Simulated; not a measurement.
Computed results, one entry a study.

```json
{"subject": "BAs (model cell, started as NiAs type): from the cell to its phonons", "lattice_ang": [[3.2668, 0.0, -0.0], [-1.6334, 2.8292, -0.0], [-0.0, -0.0, 5.4349]], "atoms": [["B", 0.0, 0.0, 1.0], ["B", 0.0, 0.0, 0.5], ["As", 0.3333, 0.6667, 0.25], ["As", 0.6667, 0.3333, 0.75]], "method": "DFT PBE, scalar-relativistic, plane waves, PAW; PAW set soft_1", "program": "unnamed code", "settings_of_one_run": "cutoff 420 eV, 15×15×8 k-mesh, 3×3×2 q-mesh, Methfessel-Paxton occupations, smearing width 0.2 eV, PAW set soft 1", "cost": "5 runs, 8.8 min in all on 4 threads of Arm Neoverse V1, shared host (the runs of this entry)", "notes": "The structure was built from a prototype and need not be the compound’s stable phase. The program’s warnings: phonon interpolation lacks quadrupole term and vibrations at or below zero. With no gap, or one that is small against the smearing, the frequencies hang on the k mesh and the smearing, most of all near Kohn anomalies. The starting cell was built on a prototype and not taken from a measurement, so the phase need not exist. These are harmonic frequencies at zero temperature: anharmonic shifts, linewidths and thermal expansion are left out.", "results": {"space_group_after_relaxation_within_0p01_a": "P6_3/mmc", "volume_per_atom": "12.6 Å³", "electronic_character": "no gap on this mesh", "highest_optical_mode_at_the_zone_centre_no_lo_to_term": "265 cm⁻¹", "lowest_optical_zone_centre_mode": "-277 cm⁻¹", "lowest_mode_on_the_q_mesh_acoustic_modes_at_gamma_apart": "-310 cm⁻¹", "highest_frequency_on_the_path_or_at_a_solved_wavevector": "418 cm⁻¹", "imaginary_modes_on_the_3x3x2_q_mesh": "yes"}}
```

[Logs are printed without paths, hosts, clocks, repeated set-up lines and the standing remarks that a program may print on its own settings, such as how far it seeks lower states.]

[Hosts, paths, dates, database ids (printed as entryN), source tags and the programs' standing remarks are cut or masked in the printed files.]
